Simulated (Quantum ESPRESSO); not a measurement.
**MgS (F-43m): modes at Γ and the response to a field**

Which modes does MgS (F-43m) have at the zone centre?

Main program and level: Quantum ESPRESSO 7.5; DFT LDA, scalar-relativistic, plane waves, PseudoDojo norm-conserving pseudopotentials.

**1. Set-up**

The structure is cubic, space group F-43m (No. 216). The conventional cell has a = 5.666 Å, b = 5.666 Å, c = 5.666 Å, α = 90.00°, β = 90.00°, γ = 90.00°. Nearest to Mg lie 4 S at 2.45 Å. Nearest to S lie 4 Mg at 2.45 Å. Farther neighbours and most contacts between anions are not listed.

Structure file:

```cif
data_structure
_symmetry_space_group_name_H-M 'P 1'
_symmetry_Int_Tables_number 1
_cell_length_a 4.0066
_cell_length_b 4.0066
_cell_length_c 4.0066
_cell_angle_alpha 60.000
_cell_angle_beta 60.000
_cell_angle_gamma 60.000
_cell_volume 45.48
loop_
_atom_site_label
_atom_site_type_symbol
_atom_site_fract_x
_atom_site_fract_y
_atom_site_fract_z
_atom_site_occupancy
Mg1 Mg 0.00000 0.00000 0.00000 1
S2 S 0.75000 0.75000 0.75000 1
```

**2. A first look**

Before anything dear is run, a loose run with smearing shows whether this is a metal and how far the cell is from rest.

probe.in reads:

```
&CONTROL
  calculation = 'scf'
  prefix      = 'x'
  outdir      = './tmp'
  pseudo_dir  = './pseudo'
  tprnfor     = .true.
  tstress     = .true.
  verbosity   = 'high'
/
&SYSTEM
  ibrav       = 2
  celldm(1)   = 10.70764195
  nat         = 2
  ntyp        = 2
  ecutwfc     = 92.0
  occupations = 'smearing'
  smearing    = 'gaussian'
  degauss     = 0.01
/
&ELECTRONS
  conv_thr         = 1.0d-07
  mixing_beta      = 0.7
  electron_maxstep = 100
/
ATOMIC_SPECIES
 Mg     24.3050  Mg.upf
 S      32.0600  S.upf
ATOMIC_POSITIONS crystal
 Mg     0.000000000   0.000000000   0.000000000
 S      0.750000000   0.750000000   0.750000000
K_POINTS automatic
 6 6 6 0 0 0
```

The run is started by

```sh
> OMP_NUM_THREADS=1 mpirun -n 4 pw.x -nk 4 -in probe.in > probe.out
```

Log:

```text
[banners, grids, parts of the stress and lines that vanish by symmetry left out]
Program PWSCF v.7.5
     bravais-lattice index     =            2
     lattice parameter (alat)  =      10.7076  a.u.
[...]
kinetic-energy cutoff     =      92.0000  Ry
     charge density cutoff     =     368.0000  Ry
     scf convergence threshold =      1.0E-07
[...]
Exchange-correlation= SLA  PW   NOGX NOGC
                           (   1   4   0   0   0   0   0)
[...]
24 Sym. Ops. (no inversion) found
[...]
(     0          1          0      )
                  (     0          0          1      )
[...]
(  0.0000000  1.0000000  0.0000000 )
                  (  0.0000000  0.0000000  1.0000000 )
[...]
(     1          0         -1      )
                  (     0          0         -1      )
[...]
(  0.0000000  1.0000000  0.0000000 )
[...]
(    -1          0          1      )
                  (    -1          0          0      )
[...]
(  0.0000000  0.0000000  1.0000000 )
                  (  0.0000000 -1.0000000  0.0000000 )
[...]
number of k points=    16  Gaussian smearing, width (Ry)=  0.0100
[...]
End of self-consistent calculation
[...]
the Fermi energy is     5.2695 ev
!    total energy              =    -140.88530478 Ry
[...]
convergence has been achieved in   7 iterations
[...]
atom    1 type  1   force =     0.00000000    0.00000000    0.00000000
     atom    2 type  2   force =     0.00000000    0.00000000    0.00000000
[...]
Total force =     0.000000     Total SCF correction =     0.000000
[...]
total   stress  (Ry/bohr**3)                   (kbar)     P=      -21.20
[...]
XML data file, charge density, pseudopotentials, collected wavefunctions

   JOB DONE.
```

It took 5.2 s on 4 MPI ranks of Intel Xeon Platinum 8488C (Sapphire Rapids), shared host; 18 s of CPU time.

Read from the output:

- volume per atom: 22.74 Å³
- pressure: -2.12 GPa
- gap on the k-mesh: 3.166 eV

A gap of 3.2 eV opens on this mesh, so the crystal is taken as an insulator; the start stands at -2.1 GPa.

**3. Relaxation**

The relaxation runs at a cutoff a fifth above that of the response, since stress converges more slowly with the basis than frequencies do. Forces and stress are brought to rest with tight thresholds.

relax.in reads:

```
&CONTROL
  calculation   = 'vc-relax'
  prefix        = 'x'
  outdir        = './tmp'
  pseudo_dir    = './pseudo'
  tprnfor       = .true.
  tstress       = .true.
  forc_conv_thr = 2.0d-05
  etot_conv_thr = 1.0d-07
  nstep         = 40
/
&SYSTEM
  ibrav       = 2
  celldm(1)   = 10.70764195
  nat         = 2
  ntyp        = 2
  ecutwfc     = 110
  occupations = 'fixed'
  nbnd        = 10
/
&ELECTRONS
  conv_thr         = 1.0d-11
  mixing_beta      = 0.7
  electron_maxstep = 100
/
&IONS
/
&CELL
  press_conv_thr = 0.2
/
ATOMIC_SPECIES
 Mg     24.3050  Mg.upf
 S      32.0600  S.upf
ATOMIC_POSITIONS crystal
 Mg     0.000000000   0.000000000   0.000000000
 S      0.750000000   0.750000000   0.750000000
K_POINTS automatic
 8 8 8 0 0 0
```

The run is started by

```sh
> OMP_NUM_THREADS=1 mpirun -n 4 pw.x -nk 4 -in relax.in > relax.out
```

Log:

```text
[banners, grids, parts of the stress and lines that vanish by symmetry left out]
[banner, memory and clock lines left out]
Program PWSCF v.7.5

[...]
kinetic-energy cutoff     =     110.0000  Ry
     charge density cutoff     =     440.0000  Ry
     scf convergence threshold =      1.0E-11
[...]
energy convergence thresh.=      1.0E-07
     force convergence thresh. =      2.0E-05
     press convergence thresh. =      2.0E-01
     Exchange-correlation= SLA  PW   NOGX NOGC
                           (   1   4   0   0   0   0   0)
[...]
24 Sym. Ops. (no inversion) found
[...]
number of k points=    29
[...]
End of self-consistent calculation
[...]
highest occupied, lowest unoccupied level (ev):     2.8891    6.0553
!    total energy              =    -140.88537316 Ry
[...]
convergence has been achieved in  10 iterations
[...]
atom    1 type  1   force =     0.00000000   -0.00000000    0.00000000
     atom    2 type  2   force =     0.00000000    0.00000000    0.00000000
     Total force =     0.000000     Total SCF correction =     0.000000
[...]
total   stress  (Ry/bohr**3)                   (kbar)     P=      -21.20
[...]
number of bfgs steps    =   0
[...]
CELL_PARAMETERS (alat= 10.70764195)
[...]
ATOMIC_POSITIONS (crystal)
Mg               0.0000000000        0.0000000000       -0.0000000000
S                0.7500000000        0.7500000000        0.7500000000
[...]
New effective cutoffs (rho, wfc):  442.20  110.78
[...]
End of self-consistent calculation
[...]
highest occupied, lowest unoccupied level (ev):     2.9790    6.1984
!    total energy              =    -140.88578457 Ry
[...]
convergence has been achieved in   6 iterations
[...]
atom    1 type  1   force =    -0.00000000    0.00000000   -0.00000000
     atom    2 type  2   force =     0.00000000   -0.00000000    0.00000000
     Total force =     0.000000     Total SCF correction =     0.000000
[...]
total   stress  (Ry/bohr**3)                   (kbar)     P=      -15.37
[...]
number of bfgs steps    =   1
[...]
CELL_PARAMETERS (alat= 10.70764195)
[...]
ATOMIC_POSITIONS (crystal)
Mg              -0.0000000000       -0.0000000000        0.0000000000
S                0.7500000000        0.7500000000        0.7500000000
[...]
New effective cutoffs (rho, wfc):  447.03  111.99
[...]
End of self-consistent calculation
[...]
highest occupied, lowest unoccupied level (ev):     3.1165    6.4171
!    total energy              =    -140.88614504 Ry
[...]
convergence has been achieved in   7 iterations
[...]
atom    1 type  1   force =    -0.00000000   -0.00000000    0.00000000
     atom    2 type  2   force =    -0.00000000   -0.00000000   -0.00000000
     Total force =     0.000000     Total SCF correction =     0.000000
[...]
total   stress  (Ry/bohr**3)                   (kbar)     P=       -6.08
[...]
number of bfgs steps    =   2
[...]
CELL_PARAMETERS (alat= 10.70764195)
[...]
ATOMIC_POSITIONS (crystal)
[...]
New effective cutoffs (rho, wfc):  450.19  112.78
[...]
End of self-consistent calculation
[...]
highest occupied, lowest unoccupied level (ev):     3.2067    6.5603
!    total energy              =    -140.88620766 Ry
[...]
convergence has been achieved in   7 iterations
[...]
atom    1 type  1   force =    -0.00000000   -0.00000000   -0.00000000
     atom    2 type  2   force =     0.00000000    0.00000000    0.00000000
     Total force =     0.000000     Total SCF correction =     0.000000
[...]
total   stress  (Ry/bohr**3)                   (kbar)     P=        0.26
[...]
number of bfgs steps    =   3
[...]
CELL_PARAMETERS (alat= 10.70764195)
[...]
ATOMIC_POSITIONS (crystal)
[...]
New effective cutoffs (rho, wfc):  450.06  112.75
[...]
End of self-consistent calculation
[...]
highest occupied, lowest unoccupied level (ev):     3.2030    6.5544
!    total energy              =    -140.88620777 Ry
[...]
convergence has been achieved in   5 iterations
[...]
atom    1 type  1   force =     0.00000000    0.00000000    0.00000000
     atom    2 type  2   force =    -0.00000000   -0.00000000    0.00000000
     Total force =     0.000000     Total SCF correction =     0.000000
[...]
total   stress  (Ry/bohr**3)                   (kbar)     P=       -0.00
[...]
number of bfgs steps    =   4
[...]
small trust_radius: resetting bfgs history
[...]
CELL_PARAMETERS (alat= 10.70764195)
[...]
ATOMIC_POSITIONS (crystal)
[...]
New effective cutoffs (rho, wfc):  450.06  112.75
[...]
End of self-consistent calculation
[...]
highest occupied, lowest unoccupied level (ev):     3.2030    6.5545
!    total energy              =    -140.88620777 Ry
[...]
convergence has been achieved in   2 iterations
[...]
atom    1 type  1   force =     0.00000000    0.00000000   -0.00000000
     atom    2 type  2   force =    -0.00000000   -0.00000000    0.00000000
     Total force =     0.000000     Total SCF correction =     0.000000
[...]
total   stress  (Ry/bohr**3)                   (kbar)     P=       -0.00
[...]
bfgs converged in   6 scf cycles and   5 bfgs steps
[...]
End of BFGS Geometry Optimization
     Final enthalpy           =    -140.8862077711 Ry
     File ./tmp/x.bfgs deleted, as requested
[...]
CELL_PARAMETERS (alat= 10.70764195)
[...]
ATOMIC_POSITIONS (crystal)
Mg               0.0000000000        0.0000000000       -0.0000000000
S                0.7500000000        0.7500000000        0.7500000000
[...]
Final scf calculation at the relaxed structure.
[...]
kinetic-energy cutoff     =     110.0000  Ry
     charge density cutoff     =     440.0000  Ry
     scf convergence threshold =      1.0E-13
[...]
press convergence thresh. =      2.0E-01
     Exchange-correlation= SLA  PW   NOGX NOGC
                           (   1   4   0   0   0   0   0)
[...]
24 Sym. Ops. (no inversion) found
[...]
number of k points=    29
[...]
c_bands:  1 eigenvalues not converged
     c_bands:  1 eigenvalues not converged
     c_bands:  1 eigenvalues not converged
[...]
End of self-consistent calculation
[...]
highest occupied, lowest unoccupied level (ev):     3.2030    6.5545
!    total energy              =    -140.88620604 Ry
[...]
convergence has been achieved in  11 iterations
[...]
atom    1 type  1   force =     0.00000000   -0.00000000    0.00000000
     atom    2 type  2   force =    -0.00000000    0.00000000   -0.00000000
     Total force =     0.000000     Total SCF correction =     0.000000
[...]
total   stress  (Ry/bohr**3)                   (kbar)     P=        0.01
[...]
XML data file, charge density, pseudopotentials, collected wavefunctions
```

Run time: 48 s. Hardware: 4 MPI ranks; 3.2 min of CPU time.

Relaxation path:

```csv
step,energy less that of the first step (eV),largest force (eV/Å),pressure (GPa),volume (Å³)
1,0.0000,0.0000,-2.12,45.48
2,-0.0056,0.0000,-1.54,44.99
3,-0.0105,0.0000,-0.61,44.26
4,-0.0114,0.0000,0.03,43.80
5,-0.0114,0.0000,0.00,43.82
6,-0.0114,0.0000,0.00,43.82
7,-0.0113,0.0000,0.00,43.82
```

```csv
"conventional cell, symmetrised",before,after,change
a (Å),5.666,5.596,-1.2 %
b (Å),5.666,5.596,-1.2 %
c (Å),5.666,5.596,-1.2 %
volume (Å³/atom),22.74,21.91,-3.7 %
```

Final coordinates:

```
Mg S
1.0
    -2.79816    0.00000    2.79816
     0.00000    2.79816    2.79816
    -2.79816    2.79816    0.00000
Mg S
1 1
Direct
  0.00000 0.00000 0.00000
  0.75000 0.75000 0.75000
```

The last row of the table of steps is pw.x's closing run on a basis chosen anew for the final cell, so its energy can jump.

Read from the output:

```yaml
volume_per_atom: 21.91 Å³
pressure: 0.001 GPa
gap_on_the_k_mesh: 3.352 eV
```

The volume changes by -3.7 % from the cell with which this run began.

**4. Self-consistent run for the response**

Perturbation theory inherits every error of the wavefunctions, so the threshold is set near the limit of the arithmetic. With a gap, occupations are fixed, which also allows the response to an electric field.

scf.in reads:

```
&CONTROL
  calculation = 'scf'
  prefix      = 'x'
  outdir      = './tmp'
  pseudo_dir  = './pseudo'
  tprnfor     = .true.
  tstress     = .true.
/
&SYSTEM
  ibrav       = 2
  celldm(1)   = 10.5755017
  nat         = 2
  ntyp        = 2
  ecutwfc     = 92.0
  occupations = 'fixed'
  nbnd        = 10
/
&ELECTRONS
  conv_thr         = 1.0d-12
  mixing_beta      = 0.7
  electron_maxstep = 100
/
ATOMIC_SPECIES
 Mg     24.3050  Mg.upf
 S      32.0600  S.upf
ATOMIC_POSITIONS crystal
 Mg     0.000000000   0.000000000   0.000000000
 S      0.750000000   0.750000000   0.750000000
K_POINTS automatic
 8 8 8 0 0 0
```

The run is started by

```sh
> OMP_NUM_THREADS=1 mpirun -n 4 pw.x -nk 4 -in scf.in > scf.out
```

Log:

```text
[banners, grids, parts of the stress and lines that vanish by symmetry left out]
[banner, memory and clock lines left out]
Program PWSCF v.7.5

[...]
kinetic-energy cutoff     =      92.0000  Ry
     charge density cutoff     =     368.0000  Ry
     scf convergence threshold =      1.0E-12
[...]
Exchange-correlation= SLA  PW   NOGX NOGC
                           (   1   4   0   0   0   0   0)
[...]
24 Sym. Ops. (no inversion) found
[...]
number of k points=    29
[...]
End of self-consistent calculation
[...]
highest occupied, lowest unoccupied level (ev):     3.2031    6.5545
!    total energy              =    -140.88618453 Ry
[...]
convergence has been achieved in  11 iterations
[...]
atom    1 type  1   force =    -0.00000000    0.00000000   -0.00000000
     atom    2 type  2   force =     0.00000000    0.00000000    0.00000000
     Total force =     0.000000     Total SCF correction =     0.000000
[...]
total   stress  (Ry/bohr**3)                   (kbar)     P=       -0.04
[...]
XML data file, charge density, pseudopotentials, collected wavefunctions
```

Run time: 6.8 s. Hardware: 4 MPI ranks; 26 s of CPU time.

This step gave:

| Item | Value |
| --- | --- |
| pressure | -0.004 GPa |
| gap on the k-mesh | 3.351 eV |

The cell stands at -0.004 GPa, close enough for phonons.

(Part 1 of 4 ends here.)

[Host names and launcher messages were left out of these logs when they were recorded.]

[Logs are printed without paths, hosts, clocks, repeated set-up lines and the standing remarks that a program may print on its own settings, such as how far it seeks lower states.]

[Hosts, paths, dates, database ids (printed as entryN), source tags and the programs' standing remarks are cut or masked in the printed files.]
